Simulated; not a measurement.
Entries from a set of simulations; values are calculated unless marked as measured.

```cif
data_mg
_symmetry_space_group_name_H-M 'P 1'
_symmetry_Int_Tables_number 1
_cell_length_a 3.2093
_cell_length_b 3.2093
_cell_length_c 65.1430
_cell_angle_alpha 90.000
_cell_angle_beta 90.000
_cell_angle_gamma 120.000
_cell_volume 581.05
loop_
_atom_site_label
_atom_site_type_symbol
_atom_site_fract_x
_atom_site_fract_y
_atom_site_fract_z
_atom_site_occupancy
Mg1 Mg 0.33333 0.66667 0.10746 1
Mg2 Mg 0.66667 0.33333 0.14745 1
Mg3 Mg 0.33333 0.66667 0.18744 1
Mg4 Mg 0.66667 0.33333 0.22743 1
Mg5 Mg 0.33333 0.66667 0.26742 1
Mg6 Mg 0.66667 0.33333 0.30741 1
Mg7 Mg 0.33333 0.66667 0.34740 1
Mg8 Mg 0.66667 0.33333 0.38740 1
Mg9 Mg 0.33333 0.66667 0.42739 1
Mg10 Mg 0.66667 0.33333 0.46738 1
Mg11 Mg 0.66667 0.33333 0.53262 1
Mg12 Mg 0.33333 0.66667 0.57261 1
Mg13 Mg 0.66667 0.33333 0.61260 1
Mg14 Mg 0.33333 0.66667 0.65260 1
Mg15 Mg 0.66667 0.33333 0.69259 1
Mg16 Mg 0.33333 0.66667 0.73258 1
Mg17 Mg 0.66667 0.33333 0.77257 1
Mg18 Mg 0.33333 0.66667 0.81256 1
Mg19 Mg 0.66667 0.33333 0.85255 1
Mg20 Mg 0.33333 0.66667 0.89254 1
_calc_subject 'I(V) of Mg(0001) / 4.25 Å vacuum / Mg(0001)'
_calc_method 'plane-wave DFT, PBE, PAW files; density and current solved under bias between two reservoirs (Landauer), atoms on ideal sites (and 2 further levels or steps)'
_calc_program 'unnamed code'
_calc_settings_of_one_run 'cutoff 420 eV, 7×7×1 k-mesh, Fermi-Dirac occupations, smearing width 0.1 eV, left face Mg(0001), right face Mg(0001), gap 4.25 A, plane to plane'
_calc_cost '2 runs, 18 min in all on 8 threads of Arm Neoverse V1, shared host (the runs of this entry)'
_calc_notes 'The program’s warnings: xc potential rough in thin density. On every other k-point the current differs by up to 9.0 % (at 0.3 V), a sign, though no proof, that the mesh serves.'
_calc_conductance_at_0_v '2.9e14 S/m²'
_calc_current_density_at_0p3_v '7.41e13 A/m²'
_calc_current_density_at_0p6_v '1.23e14 A/m²'
_calc_current_density_at_1_v '2.06e14 A/m²'
_calc_current_density_at_1p5_v '3.35e14 A/m²'
_calc_current_density_at_2_v '4.76e14 A/m²'
_calc_current_density_at_2p5_v '6.31e14 A/m²'
_calc_current_density_at_3_v '7.90e14 A/m²'
_calc_voltage_drop_at_3_v '2.12 V'
```

[Logs are printed without paths, hosts, clocks, repeated set-up lines and the standing remarks that a program may print on its own settings, such as how far it seeks lower states.]

[Hosts, paths, dates, database ids (printed as entryN), source tags and the programs' standing remarks are cut or masked in the printed files.]
